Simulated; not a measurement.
## NbGe2P4 monolayer in a perpendicular field

What dipole does a perpendicular field induce in the NbGe2P4 monolayer? A positive field points along +c.

Calculated with an electronic-structure code; plane-wave DFT, PBE-D3(BJ), built-in PAW, in the first sound run; inputs show where later runs differ.

## (1) The starting structure

The cell holds 7 atoms: 4 P, 2 Ge and 1 Nb. Cell: a = 3.580 Å, b = 3.580 Å, c = 48.611 Å, α = 90.0°, β = 90.0°, γ = 120.0°. Vacuum lies along c.

## (2) Relaxing the slab

The starting cell is a guess, so the in-plane lattice and the atoms are relaxed first, with the slab cut off from its images along the normal.

Input file input.yaml:

```yaml
crystal:
  lattice:
    - [3.58, 0.0, 0.0]
    - [-1.79, 3.1003709455, 0.0]
    - [0.0, 0.0, 48.6113029368]
  atoms:
    - { symbol: P, position: [0.0, 0.0, 0.4093698131] }
    - { symbol: Ge, position: [0.3333333333, 0.6666666667, 0.4248717487] }
    - { symbol: P, position: [0.3333333333, 0.6666666667, 0.470128713] }
    - { symbol: Nb, position: [0.0, 0.0, 0.5], spin: 1.0 }
    - { symbol: P, position: [0.3333333333, 0.6666666667, 0.529871287] }
    - { symbol: Ge, position: [0.3333333333, 0.6666666667, 0.5751282513] }
    - { symbol: P, position: [0.0, 0.0, 0.5906301869] }
  periodic: [true, true, false]
magnetization:
  spin_polarized: true
kpoints:
  mp_grid: { grid: [12, 12, 1] }
hamiltonian:
  xc: pbe
  dispersion: d3bj
scf:
  occupations: { method: fermi_dirac, width: 0.05 }
  convergence: { dr2_threshold: 1.0e-09 }
relax:
  f_tol: 0.004
  max_steps: 90
  cell: {}
output:
  write_potential: true
  write_density: true
  volumetric_format: npy
```

Started as:

```sh
$ dft run input.yaml --threads 4 --pin off --max-ram 6144MiB --backend cpu --events-out ev --progress --plain --runs-dir out
```

Numbers of over 12 decimals in the logs are rounded to 6 here.

Output:

```text
Warning: relax.cell: scf.convergence.dr2_threshold = 1e-9 eV is looser than the 1.97815484972e-10 eV advised for a relaxation that steers and ends on the stress (1e-10 eV for each atom of the cell: 7, times the square of relax.cell.stress_2d_tol = 0.05 N/m over 18.8 Å (the atoms' height at the walk's start and 5 Å past either face), 2.658e-2 GPa, over a crystal's default 0.05). What an SCF threshold leaves in a stress goes as its square root, and in the free energy as the threshold itself, and one threshold admits the most on a small cell: [figures from the program's tests cut] Set scf.convergence.dr2_threshold to 1.97815484972e-10 eV or tighter. [rest of the remark cut]
Engine: dft, aarch64-unknown-linux-gnu
Pseudopotentials: kind: paw
Pseudopotential: P, paw, valence charge 5, recommended cutoff 420 eV (normal), P.paw
Pseudopotential: Ge, paw, valence charge 14, recommended cutoff 420 eV (normal), Ge.paw
Pseudopotential: Nb, paw, valence charge 13, recommended cutoff 420 eV (normal), Nb.paw
Functional definition: PBE
  parameter kappa = 0.804
  parameter beta = 0.066725
  exchange = pbe_x(kappa = kappa, mu = beta*pi^2/3)
  correlation = pbe_c(beta = beta)
Crystal: 7 atoms, lattice volume = 539.553 Å³
Basis set: ecut = 420 eV, 10345 PW (Γ), exchange–correlation on 48×48×720 points (8 copies of the dense FFT grid, shifted against one another)
Bands: 38, of which v1, the nominal top of the filled ones, is band 31 counted from 1 (30 counted from 0)
Symmetry: 12 space group operations
Space group: P-6m2 (ITA 187), of the structure as read, at distance tolerance 8.1e-5 Å
Magnetic group: BNS 187.209 (UNI 1439), of the structure as read, at distance tolerance 8.1e-5 Å
k-points: 19 of 144 (time reversal used)
Non-local potential: P, projectors of the file, l = 0: 2, l = 1: 2, l = 2: 2
Non-local potential: Ge, projectors of the file, l = 0: 2, l = 1: 2, l = 2: 3, l = 3: 1
Non-local potential: Nb, projectors of the file, l = 0: 3, l = 1: 2, l = 2: 2, l = 3: 1
PAW form: soft (Blöchl's): semilocal exchange-correlation on the pseudo side does not see the compensation charge
PAW one-centre angular grid: P, 110 points (default); XC on 64 Gauss nodes
PAW one-centre angular grid: Ge, 590 points (default); XC on 64 Gauss nodes
PAW one-centre angular grid: Nb, 590 points (default); XC on 64 Gauss nodes
Initial density: superposition of atomic densities (neutral atoms: chi_scale 0, normalization atom)
Starting moments: Σ|m| = 1 μB on 1 of 7 sites
Initial wavefunctions: pseudopotential atomic-orbital guess
Functional: x = pbe(κ = 0.804, μ = 0.219515), c = pbe(β = 0.066725)
SCF iter   1: F=—  HF=-16168.932863 eV  |F-HF|=—  |Δ(HF+E_count)|=         —  Δρ=1.57e-2 (↑1.57e-2 ↓1.40e-2)  dr2=6.90e0  dr2_m=3.55e-2  M=0.593 μB ∫|m|=0.728 μB  β_m=0.30  ethr=3.10e-3  ⟨swp⟩=16.6  Hψ=10275  notcnv=0  defer=2
Mixer restart at iter 1: flushing history
preconditioner: auto → LDOS  [metal: Δε(μ)=0.030 eV  Ē_g=8.503 eV  σ=0.050 eV  W_gap=0.15  n_scr=28 (ndim 8)  ℏωp=9.2 eV  f_vac=0.732  D(μ)=1.93/eV (n_scr^D=12)]
spin=Collinear: LDOS preconditioning applied to the charge; magnetization (m = ρ↑ − ρ↓) channel mixes plain (no charge-response kernel on spin).
SCF iter   2: F=—  HF=-16167.810554 eV  |F-HF|=—  |Δ(HF+E_count)|=    1.12e0  Δρ=9.73e-3 (↑9.73e-3 ↓8.70e-3)  dr2=2.05e0  dr2_m=1.89e-2  M=0.560 μB ∫|m|=0.689 μB  β_m=0.48  ethr=3.10e-3  ⟨swp⟩=3.9  Hψ=3241  notcnv=0  defer=74
SCF iter   3: F=—  HF=-16167.544684 eV  |F-HF|=—  |Δ(HF+E_count)|=   2.66e-1  Δρ=2.71e-3 (↑2.71e-3 ↓2.67e-3)  dr2=7.47e-2  dr2_m=3.65e-3  M=0.490 μB ∫|m|=0.599 μB  β_m=0.65  ethr=3.10e-3  ⟨swp⟩=3.3  Hψ=2867  notcnv=0  defer=74
SCF iter   4: F=—  HF=-16167.581452 eV  |F-HF|=—  |Δ(HF+E_count)|=         —  Δρ=1.59e-3 (↑1.59e-3 ↓1.13e-3)  dr2=7.49e-3  dr2_m=8.46e-3  M=0.285 μB ∫|m|=0.363 μB  β_m=0.65  ethr=1.23e-4  ⟨swp⟩=3.7  Hψ=3767  notcnv=0  defer=64
SCF iter   5: F=—  HF=-16167.583436 eV  |F-HF|=—  |Δ(HF+E_count)|=   1.98e-3  Δρ=8.98e-4 (↑8.87e-4 ↓8.98e-4)  dr2=2.31e-4  dr2_m=3.86e-3  M=0.209 μB ∫|m|=0.271 μB  β_m=0.83  ethr=1.23e-5  ⟨swp⟩=3.0  Hψ=3025  notcnv=0  defer=64
SCF iter   6: F=—  HF=-16167.588043 eV  |F-HF|=—  |Δ(HF+E_count)|=   4.61e-3  Δρ=4.31e-4 (↑4.31e-4 ↓4.06e-4)  dr2=1.99e-3  dr2_m=6.67e-4  M=0.085 μB ∫|m|=0.114 μB  β_m=0.73  ethr=3.79e-7  ⟨swp⟩=5.1  Hψ=4784  notcnv=0  defer=64
SCF iter   7: F=—  HF=-16167.588363 eV  |F-HF|=—  |Δ(HF+E_count)|=   3.20e-4  Δρ=1.39e-4 (↑1.18e-4 ↓1.39e-4)  dr2=2.34e-4  dr2_m=6.15e-5  M=0.031 μB ∫|m|=0.042 μB  β_m=0.77  ethr=3.79e-7  ⟨swp⟩=3.7  Hψ=3388  notcnv=0  defer=64
SCF iter   8: F=—  HF=-16167.588547 eV  |F-HF|=—  |Δ(HF+E_count)|=   1.84e-4  Δρ=6.52e-5 (↑5.81e-5 ↓6.52e-5)  dr2=5.26e-5  dr2_m=1.50e-5  M=0.015 μB ∫|m|=0.020 μB  β_m=0.78  ethr=3.79e-7  ⟨swp⟩=3.0  Hψ=3086  notcnv=0  defer=64
SCF iter   9: F=—  HF=-16167.588608 eV  |F-HF|=—  |Δ(HF+E_count)|=   6.02e-5  Δρ=2.23e-5 (↑2.15e-5 ↓2.23e-5)  dr2=2.57e-6  dr2_m=1.90e-6  M=0.005 μB ∫|m|=0.006 μB  β_m=0.74  ethr=8.62e-8  ⟨swp⟩=2.8  Hψ=2900  notcnv=0  defer=64
SCF iter  10: F=—  HF=-16167.588613 eV  |F-HF|=—  |Δ(HF+E_count)|=   5.10e-6  Δρ=6.59e-6 (↑6.59e-6 ↓5.56e-6)  dr2=8.31e-7  dr2_m=1.06e-7  M=0.001 μB ∫|m|=0.001 μB  β_m=0.69  ethr=4.21e-9  ⟨swp⟩=4.0  Hψ=3782  notcnv=0  defer=64
SCF iter  11: F=—  HF=-16167.588613 eV  |F-HF|=—  |Δ(HF+E_count)|=   3.24e-7  Δρ=2.02e-6 (↑2.02e-6 ↓1.76e-6)  dr2=2.13e-8  dr2_m=8.95e-9  M=0.000 μB ∫|m|=0.000 μB  β_m=0.80  ethr=1.36e-9  ⟨swp⟩=2.9  Hψ=2906  notcnv=0  defer=64
SCF iter  12: F=—  HF=-16167.588613 eV  |F-HF|=—  |Δ(HF+E_count)|=   1.20e-7  Δρ=3.91e-7 (↑3.87e-7 ↓3.91e-7)  dr2=1.26e-9  dr2_m=4.96e-10  M=0.000 μB ∫|m|=0.000 μB  β_m=0.84  ethr=3.50e-11  ⟨swp⟩=3.7  Hψ=3681  notcnv=0  defer=64
SCF iter  13: F=-16167.588613 eV  HF=-16167.588613 eV  |F-HF|=1.72e-9  |Δ(HF+E_count)|=   1.24e-8  Δρ=1.01e-7 (↑1.01e-7 ↓8.15e-8)  dr2=2.28e-10  dr2_m=2.79e-11  M=-0.000 μB ∫|m|=0.000 μB  ethr=1.64e-12  ⟨swp⟩=8.5  Hψ=11369  notcnv=0
WARN: the starting moments were not kept: the SCF closed with an absolute magnetisation of 1.7e-5 μB, where they sum to 1 μB in size (1 site). That is at most 0.1 of that sum. Measured as dr2_m measures the in/out step, that magnetisation stands 2.0e-11 eV from none, at or under the dr2_threshold of 1.0e-9 eV: it is no larger than a step whose dr2_m would equal this threshold. The system may hold no moment; this SCF  [...]
SCF 1 converged in 13 iterations: F = -16167.588613 eV  dr2 = 2.28e-10
[...]
relax step   5: F+E_penalty+E_count = -16168.86895727 eV  Δ(F+E_penalty+E_count) = -4.554e-4 eV  max|allowed force component| = 4.351e-2 eV/Å  Δτ_max = 0.0091 Å  P = +0.133 N/m  Ω = 535.429 Å³  energy of the carried Pulay correction = +1.872e-4 eV  fix = [c, alpha, beta]  reactions: c +0.000 N/m  (8 SCF iters, accepted)
[...]
relax step   6: F+E_penalty+E_count = -16168.86916453 eV  Δ(F+E_penalty+E_count) = -2.073e-4 eV  max|allowed force component| = 4.420e-3 eV/Å  Δτ_max = 0.0047 Å  P = +0.044 N/m  Ω = 535.845 Å³  energy of the carried Pulay correction = +1.682e-4 eV  fix = [c, alpha, beta]  reactions: c +0.000 N/m  (8 SCF iters, accepted)
[...]
relax step   7: F+E_penalty+E_count = -16168.86916350 eV  Δ(F+E_penalty+E_count) = +1.033e-6 eV  max|allowed force component| = 3.009e-4 eV/Å  Δτ_max = 0.0002 Å  P = +0.003 N/m  Ω = 535.988 Å³  energy of the carried Pulay correction = +1.617e-4 eV  fix = [c, alpha, beta]  reactions: c +0.000 N/m  (6 SCF iters, accepted)
Initial wavefunctions: pseudopotential atomic-orbital guess (no wavefunctions were taken with the density)
iter 1 solved again at ethr=8.03e-8 eV; its pass at ethr=3.10e-3 eV (dr2=4.90e-5 eV) is discarded
SCF iter   1: F=—  HF=-16168.868994 eV  |F-HF|=—  |Δ(HF+E_count)|=         —  Δρ=1.57e-6 (↑1.57e-6 ↓1.56e-6)  dr2=7.76e-9  dr2_m=8.64e-11  M=-0.000 μB ∫|m|=0.000 μB  β_m=0.65  ethr=8.03e-8  ⟨swp⟩=6.8  Hψ=17450  notcnv=0
eigensolver tolerance schedule: the retry pair's looser diagonalisation over-reported the residual by 6316.20 of it (diagonalisation noise at 0.20 of the residual, at the tolerance the schedule requests for it); recorded, not acted on — ethr = c·dr2/N_el stays at c = 1.0e-1
spin=Collinear: LDOS preconditioning applied to the charge; magnetization (m = ρ↑ − ρ↓) channel mixes plain (no charge-response kernel on spin).
SCF iter   2: F=—  HF=-16168.869022 eV  |F-HF|=—  |Δ(HF+E_count)|=   2.83e-5  Δρ=7.03e-7 (↑7.03e-7 ↓6.98e-7)  dr2=4.11e-9  dr2_m=4.76e-11  M=-0.000 μB ∫|m|=0.000 μB  β_m=0.49  ethr=1.27e-11  ⟨swp⟩=5.8  Hψ=5555  notcnv=0
SCF iter   3: F=—  HF=-16168.869022 eV  |F-HF|=—  |Δ(HF+E_count)|=   1.79e-9  Δρ=3.33e-7 (↑3.33e-7 ↓3.26e-7)  dr2=5.03e-10  dr2_m=3.18e-11  M=-0.000 μB ∫|m|=0.000 μB  β_m=0.55  ethr=6.74e-12  ⟨swp⟩=2.0  Hψ=2408  notcnv=0
SCF iter   4: F=-16168.869022 eV  HF=-16168.869022 eV  |F-HF|=8.33e-10  |Δ(HF+E_count)|=   2.48e-9  Δρ=7.25e-8 (↑7.25e-8 ↓5.30e-8)  dr2=1.13e-10  dr2_m=6.96e-12  M=-0.000 μB ∫|m|=0.000 μB  ethr=1.00e-12  ⟨swp⟩=12.7  Hψ=12108  notcnv=0
the starting moments were not kept: the SCF closed with an absolute magnetisation of 1.9e-5 μB, where they sum to 1 μB in size (1 site). That is at most 0.1 of that sum. Measured as dr2_m measures the in/out step, that magnetisation stands 4.9e-11 eV from none, at or under the dr2_threshold of 1.0e-9 eV: it is no larger than a step whose dr2_m would equal this threshold.
SCF 8 converged in 4 iterations: F = -16168.869022 eV  dr2 = 1.13e-10
relax step   8: F+E_penalty+E_count = -16168.86902242 eV  Δ(F+E_penalty+E_count) = +1.411e-4 eV  max|allowed force component| = 2.973e-4 eV/Å  Δτ_max = 0.0000 Å  P = -0.001 N/m  Ω = 535.988 Å³  fix = [c, alpha, beta]  reactions: c +0.000 N/m  stress off target by 9.93e-4 N/m on what of the cell is left free  SCF on the basis re-selected at this cell (its energy is not comparable with the rows above)  (4 SCF iters)
basis re-selected at this cell: Δ(F+E_penalty+E_count) = +1.411e-4 eV, ΔP = -0.004 N/m vs the last step (what re-selecting the basis moved, of the pressure what is left beyond the Pulay correction that the steps carried, after the strain that the cell walked since its last selection, with what the two solves' SCF thresholds leave and, on support functions, any second-order correction that the steps lacked; it is no m [...]
WARN: The input density's exchange-correlation potential varies sharply where the density is thin. Do not read a vacuum level from v_tot or v_xc, or from such a field of the output density. On a cell that repeats whose density bears no net charge and no dipole along the vacuum's axis use v_es (v_loc + v_h of the components); under efield.dipole_correction with no amplitude use v_es + v_field, which holds any external [...]
SCF converged after 4 iterations
Magnetization: -0.0000 μB (30.5000 up, 30.5000 down)
Absolute magnetization: 0.0000 μB (∫|ρ↑−ρ↓|, with the PAW one-centre terms)
Spin contamination: 0.0000 ħ² per cell (⟨S²⟩ above its minimum at these occupations)
Per-site moments (μB) at R_I (Å): [(-1.054284425114746e-7, 0.959108), (-1.9407738067393872e-7, 0.959079), (5.79927597876238e-7, 0.959079), (-9.036190413338525e-6, 1.036740), (5.799275978624881e-7, 0.959079), (-1.9407738087667275e-7, 0.959079), (-1.0542844252738921e-7, 0.959108)]
Free energy (F): -16168.869022 eV
Harris-Foulkes:  -16168.869022 eV  (|F-HF|=8.33e-10)
Internal energy: -16168.850283 eV  (E = F + TS)
E sigma→0 (E₀):  -16168.859653 eV
Entropy (-TS):   -0.018739 eV (-2.677 meV/atom)
Fermi energy:    -5.493437 eV
--- Per-component energies (eV) ---
  E_band       = -1279.359980
  E_kinetic    = 898.284927
  E_local      = -261117.458350  (includes V_loc(G=0)·N_el)
  E_nonlocal   = 1094.185452
  E_hartree    = 129598.188435
  E_xc         = -572.475322
  E_vxc        = -584.994195  (∫ρ·V_xc dr)
  E_paw        = -9392.026277  (= ΣΔE_a)
  E_vpaw       = -765.758324  (= ΣTr[D̂ρ^β])
  E_aug_tail   = 0.000649  (compensation charges beyond the density's cutoff)
  E_ewald      = 123324.830312
  E_disp       = -2.380108  (pairwise vdW)
  E_smearing   = -0.018739  (= −TS)
  E_closure    = 0.000000  (closes the sum)
  Σ components = -16168.869022   (vs F -16168.869022, Δ=0.00e0)
--- Forces (eV/Å), atoms counted from 1 ---
  atom   1  P      0.00000000    -0.00000000    -0.00014246
  atom   2  Ge     0.00000000    -0.00000000     0.00006369
  atom   3  P      0.00000000    -0.00000000     0.00029729
  atom   4  Nb     0.00000000    -0.00000000    -0.00000000
  atom   5  P      0.00000000    -0.00000000    -0.00029729
  atom   6  Ge    -0.00000000    -0.00000000    -0.00006369
  atom   7  P      0.00000000    -0.00000000     0.00014246
  max |Σ_I F_I| component: 1.34e-15 eV/Å
--- 2D stress c σ (N/m, compression-positive) ---
       -0.000993       0.000000       0.000000
        0.000000      -0.000993       0.000000
        0.000000       0.000000       0.000000
  P = ½ c Tr σ = -0.0010 N/m
--- Band table (eV; the first three rows and the last of 38) ---
  k-point 0 ↑: bands = [... 27 lower, -5.9695, -5.8152, -5.8152, -5.0288, -2.8842, -2.7609, -2.4553, -2.4553, ... 3 higher]
  k-point 1 ↑: bands = [... 27 lower, -6.1556, -5.9741, -5.9322, -5.0054, -2.7165, -2.6095, -2.2639, -2.2249, ... 3 higher]
  k-point 2 ↑: bands = [... 27 lower, -6.5499, -6.3297, -6.0668, -5.1639, -3.0535, -3.0183, -2.2172, -2.2099, ... 3 higher]
  k-point 18 ↓: bands = [... 27 lower, -7.7435, -6.8102, -6.0929, -4.7767, -3.8979, -3.8810, -3.1568, -2.6508, ... 3 higher]
  the weakly bound empty levels are not read free of the cell's end (no_gap_told)
--- Relaxed structure (7 steps of the walk, 7 accepted, 1 SCFs on fresh bases) ---
  F+E_penalty+E_count = -16168.86902242 eV   max|allowed force component| = 2.973e-4 eV/Å   (the final SCF, on the basis selected at the relaxed cell)
  cell:  # Å, volume = 535.9880 Å³
    - [3.568154, 0.0, 0.0]
    - [-1.784077, 3.090112, 0.0]
    - [0.0, 0.0, 48.6113029368]
  atoms:
    - { symbol: P, position: [1.0573552618554981e-17, -5.135725556199064e-17, 0.400376] }
    - { symbol: Ge, position: [0.333333, 0.666667, 0.422554] }
    - { symbol: P, position: [0.333333, 0.666667, 0.470383] }
    - { symbol: Nb, position: [1.0573552618554981e-17, -5.135725556199064e-17, 0.5] }
    - { symbol: P, position: [0.333333, 0.666667, 0.529617] }
    - { symbol: Ge, position: [0.333333, 0.666667, 0.577446] }
    - { symbol: P, position: [1.0573552618554981e-17, -5.135725556199064e-17, 0.599624] }
```

Wall time 3.4 min (4 threads of Arm Neoverse V1, shared host); peak memory 1.3 GiB; 13 min of CPU time.

Relaxation path:

```tsv
step	energy less that of the first step (eV)	largest force component (eV/Å)	volume (Å³)
1	0.0000	3.1593	539.55
2	-1.0406	1.1978	538.57
3	-1.2685	0.2947	535.26
4	-1.2799	0.1043	535.66
5	-1.2803	0.0435	535.43
6	-1.2806	0.0044	535.85
7	-1.2805	0.0003	535.99
8*	-1.2804	0.0003	535.99
```

Relaxation steps marked * repeat the geometry before them on a plane-wave basis chosen anew for their cell, so energy and pressure can jump there.

Forces are held to the 12 operations that the run works with; a distortion that breaks them can't arise in this run.

```tsv
cell as run	before	after	change
a (Å)	3.580	3.568	-0.3 %
b (Å)	3.580	3.568	-0.3 %
```

The atoms that moved most (Å, along periodic axes as changes of fractional coordinates times the final cell, across vacuum about the mean position):

```tsv
atom	dx	dy	dz	length
P1	0.000	0.000	-0.437	0.437
P7	0.000	0.000	0.437	0.437
Ge6	0.000	0.000	0.113	0.113
Ge2	0.000	0.000	-0.113	0.113
P5	0.000	0.000	-0.012	0.012
P3	0.000	0.000	0.012	0.012
```

This step gave:

```yaml
energy_at_zero_smearing: -16168.8597 eV
```

The lattice constant a goes from 3.580 to 3.568 Å.

[end of part 1 of 3]

[Logs are printed without paths, hosts, clocks, repeated set-up lines and the standing remarks that a program may print on its own settings, such as how far it seeks lower states.]

[Hosts, paths, dates, database ids (printed as entryN), source tags and the programs' standing remarks are cut or masked in the printed files.]

[Maps of the electrostatic potential energy from the program leave out the sawtooth potential of an applied field or a dipole correction, so their vacuum need not be flat; planar profiles and work functions include it.]
